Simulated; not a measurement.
# Sc on Ir(100): change of the work function, part 3 of 5

Aim: the work function of Ir(100) at several coverages of Sc (bridge site), and the dipole that each adsorbate carries.

Plane-wave DFT, PBE, built-in PAW.

So far, work function, upper face (eV): step 2 (the clean slab) 5.56; step 3 (17 atoms, coverage 0.25 ML, cell 2x2) 2.35.

## (4) The covered slab, coverage 0.5 ML

System of this step: Sc/Ir(100). The cell holds 18 atoms: 16 Ir and 2 Sc. Its edges and angles: a = 5.431 Å, b = 5.431 Å, c = 26.713 Å, α = 90.0°, β = 90.0°, γ = 90.0°. Vacuum lies along c.

Another coverage, to see how the dipoles act on each other as their distance changes.

input.yaml

```yaml
crystal:
  lattice:
    - [5.4305800796, 0.0, 0.0]
    - [0.0, 5.4305800796, 0.0]
    - [0.0, 0.0, 26.7133825798]
  atoms:
    - { symbol: Ir, position: [0.25, 0.25, 0.3369097857] }
    - { symbol: Ir, position: [0.0, 0.0, 0.4087838733] }
    - { symbol: Ir, position: [0.25, 0.25, 0.4824387945] }
    - { symbol: Ir, position: [0.0, 0.0, 0.5519138278] }
    - { symbol: Ir, position: [0.25, 0.75, 0.3369097857] }
    - { symbol: Ir, position: [0.0, 0.5, 0.4087838733] }
    - { symbol: Ir, position: [0.25, 0.75, 0.4824387945] }
    - { symbol: Ir, position: [0.0, 0.5, 0.5519138278] }
    - { symbol: Ir, position: [0.75, 0.25, 0.3369097857] }
    - { symbol: Ir, position: [0.5, 0.0, 0.4087838733] }
    - { symbol: Ir, position: [0.75, 0.25, 0.4824387945] }
    - { symbol: Ir, position: [0.5, 0.0, 0.5519138278] }
    - { symbol: Ir, position: [0.75, 0.75, 0.3369097857] }
    - { symbol: Ir, position: [0.5, 0.5, 0.4087838733] }
    - { symbol: Ir, position: [0.75, 0.75, 0.4824387945] }
    - { symbol: Ir, position: [0.5, 0.5, 0.5519138278] }
    - { symbol: Sc, position: [0.25, 0.0, 0.6630902143] }
    - { symbol: Sc, position: [0.75, 0.5, 0.6630902143] }
kpoints:
  mp_grid: { grid: [6, 6, 1] }
hamiltonian:
  xc: pbe
scf:
  occupations: { method: fermi_dirac, width: 0.1 }
  convergence: { dr2_threshold: 1.0e-08 }
efield:
  axis: 3
  dipole_correction: true
  ramp_position: 0.97
  ramp_width: 0.06
relax:
  f_tol: 0.02
  max_steps: 60
  constraints: [{ sites: [0, 1, 4, 5, 8, 9, 12, 13] }]
output:
  bader: true
  dos: { projected: true, e_range: [-8, 4] }
  write_potential: true
  write_density: true
  volumetric_format: npy
```

Command:

```
$ dft run input.yaml --threads 8 --pin off --max-ram 12288MiB --backend cpu --events-out ev --progress --plain --runs-dir out
```

Numbers of over 12 decimals in the logs are rounded to 6 here.

Log:

```text
[...]
Crystal: 18 atoms, lattice volume = 787.810 Å³
Basis set: ecut = 420 eV, 15357 PW (Γ), exchange–correlation on 80×80×360 points (8 copies of the dense FFT grid, shifted against one another)
Bands: 177, of which v1, the nominal top of the filled ones, is band 147 counted from 1 (146 counted from 0)
Symmetry: 8 space group operations
[...]
k-points: 16 of 36
[...]
SCF iter   1: F=—  HF=-195225.898920 eV  |F-HF|=—  |Δ(HF+E_count)|=         —  Δρ=1.38e-2  dr2=3.10e1  ethr=1.77e-3  p=0.352 e·Å  D=8.09e-2 V/Å  ΔV_dip=-2.16 eV  dr2_dipole=1.25e1  V_vac-E_F(+/−)=3.10/5.26 eV  ⟨swp⟩=7.4  Hψ=11480  notcnv=0
[...]
SCF iter  11: F=-195225.636954 eV  HF=-195225.636954 eV  |F-HF|=5.41e-9  |Δ(HF+E_count)|=   5.31e-8  Δρ=5.43e-7  dr2=7.71e-9  ethr=3.40e-12  p=0.333 e·Å  D=7.66e-2 V/Å  ΔV_dip=-2.05 eV  dr2_dipole=3.19e-10  V_vac-E_F(+/−)=3.53/5.58 eV  ⟨swp⟩=11.9  Hψ=20500  notcnv=0
SCF 1 converged in 11 iterations: F = -195225.636954 eV  dr2 = 7.71e-9
[...]
relax step   1: F+E_penalty+E_count = -195225.63695384 eV  Δ(F+E_penalty+E_count) = +0.000e0 eV  max|allowed force component| = 2.333e0 eV/Å  Δτ_max = 0.0000 Å  (11 SCF iters, accepted)
[...]
SCF iter  11: F=-195226.926455 eV  HF=-195226.926455 eV  |F-HF|=2.26e-8  |Δ(HF+E_count)|=   7.60e-8  Δρ=6.81e-7  dr2=6.58e-9  ethr=3.40e-12  p=0.329 e·Å  D=7.55e-2 V/Å  ΔV_dip=-2.02 eV  dr2_dipole=6.93e-12  V_vac-E_F(+/−)=3.56/5.58 eV  ⟨swp⟩=12.4  Hψ=20934  notcnv=0
SCF 2 converged in 11 iterations: F = -195226.926455 eV  dr2 = 6.58e-9
relax step   2: F+E_penalty+E_count = -195226.92645519 eV  Δ(F+E_penalty+E_count) = -1.290e0 eV  max|allowed force component| = 2.564e0 eV/Å  Δτ_max = 0.1950 Å  (11 SCF iters, accepted)
[...]
SCF iter  12: F=-195228.031022 eV  HF=-195228.031022 eV  |F-HF|=3.55e-9  |Δ(HF+E_count)|=   2.31e-8  Δρ=2.74e-7  dr2=2.73e-9  ethr=3.40e-12  p=0.335 e·Å  D=7.70e-2 V/Å  ΔV_dip=-2.06 eV  dr2_dipole=5.12e-10  V_vac-E_F(+/−)=3.52/5.57 eV  ⟨swp⟩=11.6  Hψ=19715  notcnv=0
SCF 3 converged in 12 iterations: F = -195228.031022 eV  dr2 = 2.73e-9
relax step   3: F+E_penalty+E_count = -195228.03102243 eV  Δ(F+E_penalty+E_count) = -1.105e0 eV  max|allowed force component| = 2.396e0 eV/Å  Δτ_max = 0.1949 Å  (12 SCF iters, accepted)
[...]
relax step   4: F+E_penalty+E_count = -195228.92213055 eV  Δ(F+E_penalty+E_count) = -8.911e-1 eV  max|allowed force component| = 1.519e0 eV/Å  Δτ_max = 0.1979 Å  (12 SCF iters, accepted)
[...]
relax step   5: F+E_penalty+E_count = -195229.29507801 eV  Δ(F+E_penalty+E_count) = -3.729e-1 eV  max|allowed force component| = 3.994e-1 eV/Å  Δτ_max = 0.1948 Å  (12 SCF iters, accepted)
[...]
relax step   6: F+E_penalty+E_count = -195229.25146229 eV  Δ(F+E_penalty+E_count) = +4.362e-2 eV  max|allowed force component| = 6.605e-1 eV/Å  Δτ_max = 0.1948 Å  (12 SCF iters, rejected (line search))
[...]
relax step   7: F+E_penalty+E_count = -195229.39756521 eV  Δ(F+E_penalty+E_count) = -1.025e-1 eV  max|allowed force component| = 3.439e-2 eV/Å  Δτ_max = 0.0974 Å  (12 SCF iters, accepted)
SCF iter   1: F=—  HF=-195229.399578 eV  |F-HF|=—  |Δ(HF+E_count)|=         —  Δρ=6.59e-4  dr2=1.10e-2  ethr=6.48e-5  p=0.406 e·Å  D=9.33e-2 V/Å  ΔV_dip=-2.49 eV  dr2_dipole=8.08e-4  V_vac-E_F(+/−)=3.03/5.52 eV  ⟨swp⟩=2.0  Hψ=4724  notcnv=0  defer=11
[...]
SCF iter   8: F=-195229.398192 eV  HF=-195229.398192 eV  |F-HF|=3.43e-9  |Δ(HF+E_count)|=   4.25e-8  Δρ=4.54e-7  dr2=4.11e-9  ethr=3.40e-12  p=0.407 e·Å  D=9.36e-2 V/Å  ΔV_dip=-2.50 eV  dr2_dipole=5.02e-13  V_vac-E_F(+/−)=3.02/5.52 eV  ⟨swp⟩=10.0  Hψ=19040  notcnv=0
SCF 8 converged in 8 iterations: F = -195229.398192 eV  dr2 = 4.11e-9
relax step   8: F+E_penalty+E_count = -195229.39819172 eV  Δ(F+E_penalty+E_count) = -6.265e-4 eV  max|allowed force component| = 1.450e-2 eV/Å  Δτ_max = 0.0123 Å  (8 SCF iters, accepted)
[...]
SCF converged after 8 iterations
Free energy (F): -195229.398192 eV
[...]
Internal energy: -195228.672957 eV  (E = F + TS)
E sigma→0 (E₀):  -195229.035574 eV
Entropy (-TS):   -0.725235 eV (-40.291 meV/atom)
Fermi energy:    5.265349 eV
Dipole field:    D = 0.093554 V/Å  (p = 0.407308 e·Å, saw-weighted, corrected)
Work function:   Φ+ = 3.0199 eV   Φ− = 5.5190 eV
[...]
--- Forces (eV/Å), atoms counted from 1 ---
  atom   1  Ir     0.00000000     0.04615291     0.66820795
  atom   2  Ir    -0.10597002     0.00000000    -0.67807680
  atom   3  Ir    -0.00000000     0.01450084    -0.00247092
  atom   4  Ir     0.01090317    -0.00000000     0.00637878
  atom   5  Ir     0.00000000    -0.04615291     0.66820795
  atom   6  Ir     0.10597002     0.00000000    -0.67807680
  atom   7  Ir     0.00000000    -0.01450084    -0.00247092
  atom   8  Ir    -0.01090317    -0.00000000     0.00637878
  atom   9  Ir     0.00000000    -0.04615291     0.66820795
  atom  10  Ir     0.10597002     0.00000000    -0.67807680
  atom  11  Ir     0.00000000    -0.01450084    -0.00247092
  atom  12  Ir    -0.01090317    -0.00000000     0.00637878
  atom  13  Ir     0.00000000     0.04615291     0.66820795
  atom  14  Ir    -0.10597002     0.00000000    -0.67807680
  atom  15  Ir    -0.00000000     0.01450084    -0.00247092
  atom  16  Ir     0.01090317    -0.00000000     0.00637878
  atom  17  Sc     0.00000000    -0.00000000     0.01191136
  atom  18  Sc     0.00000000    -0.00000000     0.01191136
  max |Σ_I F_I| component: 2.12e-5 eV/Å
--- Band table (eV; the first three rows and the last of 16) ---
  k-point 0: bands = [... 143 lower, 5.4843, 5.5671, 5.6106, 5.7275, 5.8798, 5.9826, 5.9900, 6.0182, ... 26 higher]
  k-point 1: bands = [... 143 lower, 5.4125, 5.4954, 5.4967, 5.6135, 5.6848, 5.7173, 5.8198, 5.9705, ... 26 higher]
  k-point 2: bands = [... 143 lower, 5.1544, 5.1631, 5.2721, 5.3933, 5.3976, 5.5447, 5.5486, 5.7006, ... 26 higher]
  k-point 15: bands = [... 143 lower, 3.9996, 4.5140, 4.5140, 4.5556, 4.5556, 4.6977, 4.6977, 4.7903, ... 26 higher]
--- Relaxed structure (8 steps of the walk, 7 accepted, 0 SCFs on fresh bases) ---
  F+E_penalty+E_count = -195229.39819172 eV   max|allowed force component| = 1.450e-2 eV/Å
  atoms:
    - { symbol: Ir, position: [0.25, 0.25, 0.3369097857] }
    - { symbol: Ir, position: [0.0, 0.0, 0.408784] }
    - { symbol: Ir, position: [0.25, 0.246329, 0.481839] }
    - { symbol: Ir, position: [-0.00711874, 0, 0.553965] }
    - { symbol: Ir, position: [0.25, 0.750000, 0.3369097857] }
    - { symbol: Ir, position: [0.0, 0.5, 0.408784] }
    - { symbol: Ir, position: [0.25, 0.753671, 0.481839] }
    - { symbol: Ir, position: [0.00711874, 0.5, 0.553965] }
    - { symbol: Ir, position: [0.750000, 0.25, 0.3369097857] }
    - { symbol: Ir, position: [0.5, 0.0, 0.408784] }
    - { symbol: Ir, position: [0.750000, 0.253671, 0.481839] }
    - { symbol: Ir, position: [0.507119, 0, 0.553965] }
    - { symbol: Ir, position: [0.750000, 0.750000, 0.3369097857] }
    - { symbol: Ir, position: [0.5, 0.5, 0.408784] }
    - { symbol: Ir, position: [0.750000, 0.746329, 0.481839] }
    - { symbol: Ir, position: [0.492881, 0.5, 0.553965] }
    - { symbol: Sc, position: [0.25, 0, 0.629690] }
    - { symbol: Sc, position: [0.750000, 0.5, 0.629690] }
--- Bader charges: 18 sites ---
  site symbol  charge [e]  shift [e]
     0     Ir     -0.0617     0.0000
     1     Ir      0.0640     0.0000
     2     Ir      0.0111     0.0000
     3     Ir     -0.5457     0.0001
     4     Ir     -0.0617     0.0000
     5     Ir      0.0640     0.0000
     6     Ir      0.0111     0.0000
     7     Ir     -0.5458     0.0001
     8     Ir     -0.0617     0.0000
     9     Ir      0.0640     0.0000
    10     Ir      0.0111     0.0000
    11     Ir     -0.5458     0.0001
    12     Ir     -0.0617     0.0000
    13     Ir      0.0640     0.0000
    14     Ir      0.0111     0.0000
    15     Ir     -0.5458     0.0001
    16     Sc      1.0648     0.0003
    17     Sc      1.0648     0.0003
  estimated error of the sums over rays = 5.1e-4 e
```

It took 3.3 min on 8 threads of Intel Xeon 6975P-C (Granite Rapids), shared host; peak memory 6.1 GiB; 24 min of CPU time.

Relaxation path:

```tsv
step	energy less that of the first step (eV)	largest force component (eV/Å)
1	0.0000	2.3325
2	-1.2895	2.5641
3	-2.3941	2.3963
4	-3.2852	1.5194
5	-3.6581	0.3994
6	-3.6145	0.6605
7	-3.7606	0.0344
8	-3.7612	0.0145
```

Relaxation step 6 was tried and not accepted.

Forces are held to the 8 operations that the run works with; a distortion that breaks them can't arise in this run.

The atoms that moved most (Å):

```tsv
atom	dx	dy	dz	length
Sc18	0.000	0.000	-0.892	0.892
Sc17	0.000	0.000	-0.892	0.892
Ir12	0.039	0.000	0.055	0.067
Ir8	0.039	0.000	0.055	0.067
Ir4	-0.039	0.000	0.055	0.067
Ir16	-0.039	0.000	0.055	0.067
Ir7	0.000	0.020	-0.016	0.026
Ir11	0.000	0.020	-0.016	0.026
```

Final coordinates:

```cif
data_structure
_symmetry_space_group_name_H-M 'P 1'
_symmetry_Int_Tables_number 1
_cell_length_a 5.4306
_cell_length_b 5.4306
_cell_length_c 26.7134
_cell_angle_alpha 90.000
_cell_angle_beta 90.000
_cell_angle_gamma 90.000
_cell_volume 787.81
loop_
_atom_site_label
_atom_site_type_symbol
_atom_site_fract_x
_atom_site_fract_y
_atom_site_fract_z
_atom_site_occupancy
Ir1 Ir 0.25000 0.25000 0.33691 1
Ir2 Ir 0.00000 0.00000 0.40878 1
Ir3 Ir 0.25000 0.24633 0.48184 1
Ir4 Ir 0.99288 0.00000 0.55397 1
Ir5 Ir 0.25000 0.75000 0.33691 1
Ir6 Ir 0.00000 0.50000 0.40878 1
Ir7 Ir 0.25000 0.75367 0.48184 1
Ir8 Ir 0.00712 0.50000 0.55397 1
Ir9 Ir 0.75000 0.25000 0.33691 1
Ir10 Ir 0.50000 0.00000 0.40878 1
Ir11 Ir 0.75000 0.25367 0.48184 1
Ir12 Ir 0.50712 0.00000 0.55397 1
Ir13 Ir 0.75000 0.75000 0.33691 1
Ir14 Ir 0.50000 0.50000 0.40878 1
Ir15 Ir 0.75000 0.74633 0.48184 1
Ir16 Ir 0.49288 0.50000 0.55397 1
Sc17 Sc 0.25000 0.00000 0.62969 1
Sc18 Sc 0.75000 0.50000 0.62969 1
```

Numbers from this step:

```yaml
energy_at_zero_smearing: -195229.0356 eV
work_function_upper_face: 3.020 eV
work_function_lower_face: 5.519 eV
dipole_along_the_normal: 0.4073 e·Å
step_between_the_vacuum_levels: -2.499 eV
```

Running mean over 1.92 Å of the planar mean; the ramp of the sawtooth is left out. The electron's electrostatic potential energy less the Fermi level by z:

z (Å), electron's electrostatic potential energy less the Fermi level (eV) and a bar from the least value:
```
        4        5.5 ##############################
        5        5.5 ##############################
        6        5.5 ##############################
        7        4.7 #############################
        8       -3.5 ################
        9      -12.3 ##
       10      -13.2 
       11      -13.3 
       12      -13.1 
       13      -13.4 
       14      -13.2 
       15      -12.2 ##
       16       -6.1 ############
       17       -4.0 ###############
       18       -0.5 ####################
       19        2.3 #########################
       20        2.9 ##########################
       21        3.0 ##########################
       22        3.0 ##########################
       23        3.0 ##########################
```

The density of states has structure finer than the step of the table below, so its rows give means over 0.25 eV, whole bins alone (the curve runs from -8 to 1.98 eV). Peaks (eV: height): -3.550: 40.1, -3.370: 41.6, -3.310: 35.4, -3.250: 37.4, -3.070: 39.5, -2.050: 38.7, 0.840: 37.5.

The density of states by energy, zero at the Fermi level; means over each step:

```tsv
energy (eV)	density of states (states/eV a cell)
-7.75	3.06
-7.50	5.29
-7.25	10.4
-7.00	9.85
-6.75	13.7
-6.50	16.6
-6.25	18.1
-6.00	19.9
-5.75	18.3
-5.50	13.8
-5.25	16.1
-5.00	14.7
-4.75	17.6
-4.50	16.4
-4.25	20.9
-4.00	18.3
-3.75	17.5
-3.50	26.2
-3.25	30.6
-3.00	26.7
-2.75	17.4
-2.50	17.4
-2.25	23.1
-2.00	28.9
-1.75	20.6
-1.50	25.3
-1.25	21.1
-1.00	16.7
-0.75	24.0
-0.50	22.3
-0.25	21.1
0.00	23.6
0.25	19.1
0.50	18.1
0.75	27.3
1.00	21.0
1.25	16.1
1.50	16.4
1.75	16.3
```

Projected DOS per atom over height of the atomic layer and energy from the Fermi level. Layers: Ir4 Ir4 Ir4 Ir4 Sc2 from below.

Values in states/eV, 22 rows by 5 columns, each cell a mean:
```
0.44 0.35 0.41 0.59 3.35
0.63 0.70 0.72 0.67 2.38
1.44 1.58 1.39 0.77 1.35
1.07 0.95 0.98 0.77 1.13
1.68 1.19 0.98 0.99 1.05
1.87 1.10 0.99 1.19 0.84
1.62 0.90 0.89 0.85 0.59
1.43 0.98 1.36 1.55 0.93
2.10 0.91 1.05 1.54 0.65
1.57 0.84 0.94 1.56 0.68
1.18 0.74 0.87 1.64 0.52
1.82 1.83 1.69 1.77 0.33
1.05 1.14 1.32 1.67 0.45
1.01 1.27 1.14 1.24 0.13
0.96 1.12 1.00 1.19 0.08
0.87 0.99 0.85 0.99 0.06
0.79 1.17 0.98 0.91 0.05
0.88 1.58 1.40 0.95 0.07
0.58 1.39 1.56 0.75 0.07
0.28 1.01 1.12 0.44 0.04
0.25 0.76 0.77 0.35 0.04
0.10 0.30 0.29 0.14 0.02
```
Columns: height of the atomic layer (Å) from 9 to 16.8; rows upwards: energy from the Fermi level (eV) from -7.96 to 1.95.

The relaxation took 8 steps and lowered the energy by 3.8 eV; the largest force on the free atoms ends at 0.015 eV/Å.

The covered face has 3.02 eV, -2.54 eV against the clean one; the bare back face has moved by -0.05 eV, a measure of how thin the slab is.

## (5) Work function against coverage

This step: plane-wave DFT, PBE, built-in PAW; work function against coverage.

The runs are now put side by side.

Numbers from this step:

```
work function of the clean face     : 5.562 eV
largest change of the work function : -3.215 eV
```

Table of work function of the covered face by coverage:

```tsv
coverage (adsorbates/nm²)	work function of the covered face (eV)
0.00	5.56
3.39	2.35
6.78	3.02
```

The dipole per adsorbate comes from the change of the cell's dipole. Coverage, by row:

```tsv
coverage (1/nm²)	coverage (ML)	work function (eV)	change (eV)	dipole per adsorbate, positive end outwards (debye)	mean height of the added atoms over the highest substrate atom (Å)
3.391	0.25	2.348	-3.215	2.509	1.93
6.782	0.5	3.02	-2.542	0.974	2.023
```

## (6) The slab at 0.25 ML, atoms frozen

This step: plane-wave DFT, PBE, built-in PAW.

System of this step: Sc/Ir(100). The cell holds 17 atoms: 16 Ir and 1 Sc. Cell: a = 5.431 Å, b = 5.431 Å, c = 26.713 Å, α = 90.0°, β = 90.0°, γ = 90.0°. Vacuum lies along c.

To see where the charge goes, the covered slab, the bare substrate and the adsorbate layer are each run at the same frozen positions and on the same grid.

input.yaml

```yaml
crystal:
  lattice:
    - [5.4305800796, 0.0, 0.0]
    - [0.0, 5.4305800796, 0.0]
    - [0.0, 0.0, 26.7133825798]
  atoms:
    - { symbol: Ir, position: [0.25, 0.25, 0.3369097857] }
    - { symbol: Ir, position: [0.0, 0.0, 0.4087838733] }
    - { symbol: Ir, position: [0.25, 0.2525071675, 0.483228054] }
    - { symbol: Ir, position: [-0.0077377261, 0.0, 0.5520754815] }
    - { symbol: Ir, position: [0.25, 0.75, 0.3369097857] }
    - { symbol: Ir, position: [0.0, 0.5, 0.4087838733] }
    - { symbol: Ir, position: [0.25, 0.7474928325, 0.483228054] }
    - { symbol: Ir, position: [0.0011957959, 0.5, 0.554442474] }
    - { symbol: Ir, position: [0.75, 0.25, 0.3369097857] }
    - { symbol: Ir, position: [0.5, 0.0, 0.4087838733] }
    - { symbol: Ir, position: [0.75, 0.256280117, 0.481782029] }
    - { symbol: Ir, position: [0.5077377261, 0.0, 0.5520754815] }
    - { symbol: Ir, position: [0.75, 0.75, 0.3369097857] }
    - { symbol: Ir, position: [0.5, 0.5, 0.4087838733] }
    - { symbol: Ir, position: [0.75, 0.743719883, 0.481782029] }
    - { symbol: Ir, position: [0.4988042041, 0.5, 0.554442474] }
    - { symbol: Sc, position: [0.25, 0.0, 0.6267055802] }
kpoints:
  mp_grid: { grid: [6, 6, 1] }
hamiltonian:
  xc: pbe
scf:
  occupations: { method: fermi_dirac, width: 0.1 }
  convergence: { dr2_threshold: 1.0e-08 }
efield:
  axis: 3
  dipole_correction: true
  ramp_position: 0.97
  ramp_width: 0.06
output:
  write_potential: true
  write_density: true
  volumetric_format: npy
```

Log:

```text
[...]
Crystal: 17 atoms, lattice volume = 787.810 Å³
Basis set: ecut = 420 eV, 15357 PW (Γ)
Bands: 170, of which v1, the nominal top of the filled ones, is band 142 counted from 1 (141 counted from 0)
Symmetry: 4 space group operations
[...]
k-points: 16 of 36
[...]
SCF iter   1: F=—  HF=-193092.132774 eV  |F-HF|=—  |Δ(HF+E_count)|=         —  Δρ=7.66e-3  dr2=4.44e0  ethr=1.77e-3  p=0.446 e·Å  D=1.02e-1 V/Å  ΔV_dip=-2.73 eV  dr2_dipole=4.76e-1  V_vac-E_F(+/−)=2.46/5.19 eV  ⟨swp⟩=7.6  Hψ=11115  notcnv=0  defer=8
[...]
SCF iter  11: F=-193092.018896 eV  HF=-193092.018896 eV  |F-HF|=2.91e-11  |Δ(HF+E_count)|=   3.90e-9  Δρ=3.04e-7  dr2=2.03e-9  ethr=3.53e-12  p=0.524 e·Å  D=1.20e-1 V/Å  ΔV_dip=-3.21 eV  dr2_dipole=3.05e-10  V_vac-E_F(+/−)=2.35/5.56 eV  ⟨swp⟩=3.4  Hψ=5478  notcnv=0
the search or the solves at the SCF's close seem to have found levels that the self-consistency loop had missed (the run counts 1). By its estimate they hold under 1e-12 electrons; where the run keeps them, the occupations were computed again with them
SCF 1 converged in 11 iterations: F = -193092.018896 eV  dr2 = 2.03e-9
[...]
SCF converged after 11 iterations
Free energy (F): -193092.018896 eV
[...]
Internal energy: -193091.318612 eV  (E = F + TS)
E sigma→0 (E₀):  -193091.668754 eV
Entropy (-TS):   -0.700284 eV (-41.193 meV/atom)
Fermi energy:    5.004822 eV
Dipole field:    D = 0.120325 V/Å  (p = 0.523861 e·Å, saw-weighted, corrected)
Work function:   Φ+ = 2.3483 eV   Φ− = 5.5626 eV
[...]
--- Band table (eV; the first three rows and the last of 16) ---
  k-point 0: bands = [... 138 lower, 5.2841, 5.4895, 5.6243, 5.6776, 5.6887, 5.7394, 5.7494, 5.7596, ... 24 higher]
  k-point 1: bands = [... 138 lower, 5.2432, 5.2845, 5.3632, 5.3909, 5.4517, 5.5147, 5.5175, 5.6020, ... 24 higher]
  k-point 2: bands = [... 138 lower, 4.8133, 4.9574, 4.9975, 5.1806, 5.2435, 5.3640, 5.3799, 5.6915, ... 24 higher]
  k-point 15: bands = [... 138 lower, 3.7868, 3.8029, 4.3008, 4.4783, 4.4953, 4.5772, 4.6390, 4.6419, ... 24 higher]
```

Wall time 29 s (8 threads); peak memory 5.5 GiB; 3.4 min of CPU time.

Numbers from this step:

- energy at zero smearing: -193091.6688 eV
- work function, upper face: 2.348 eV
- work function, lower face: 5.563 eV
- dipole along the normal: 0.5239 e·Å
- step between the vacuum levels: -3.214 eV

The work function of the upper face is 2.35 eV.

[end of part 3 of 5]

[Logs are printed without paths, hosts, clocks, repeated set-up lines and the standing remarks that a program may print on its own settings, such as how far it seeks lower states.]

[Hosts, paths, dates, database ids (printed as entryN), source tags and the programs' standing remarks are cut or masked in the printed files.]

[Maps of the electrostatic potential energy from the program leave out the sawtooth potential of an applied field or a dipole correction, so their vacuum need not be flat; planar profiles and work functions include it.]

[The density of states shown here was stored with 400 of the rows of the run's finer table, so its peaks can read low, often by over a quarter, or be missed, and its means over a window can be off by a tenth or more.]
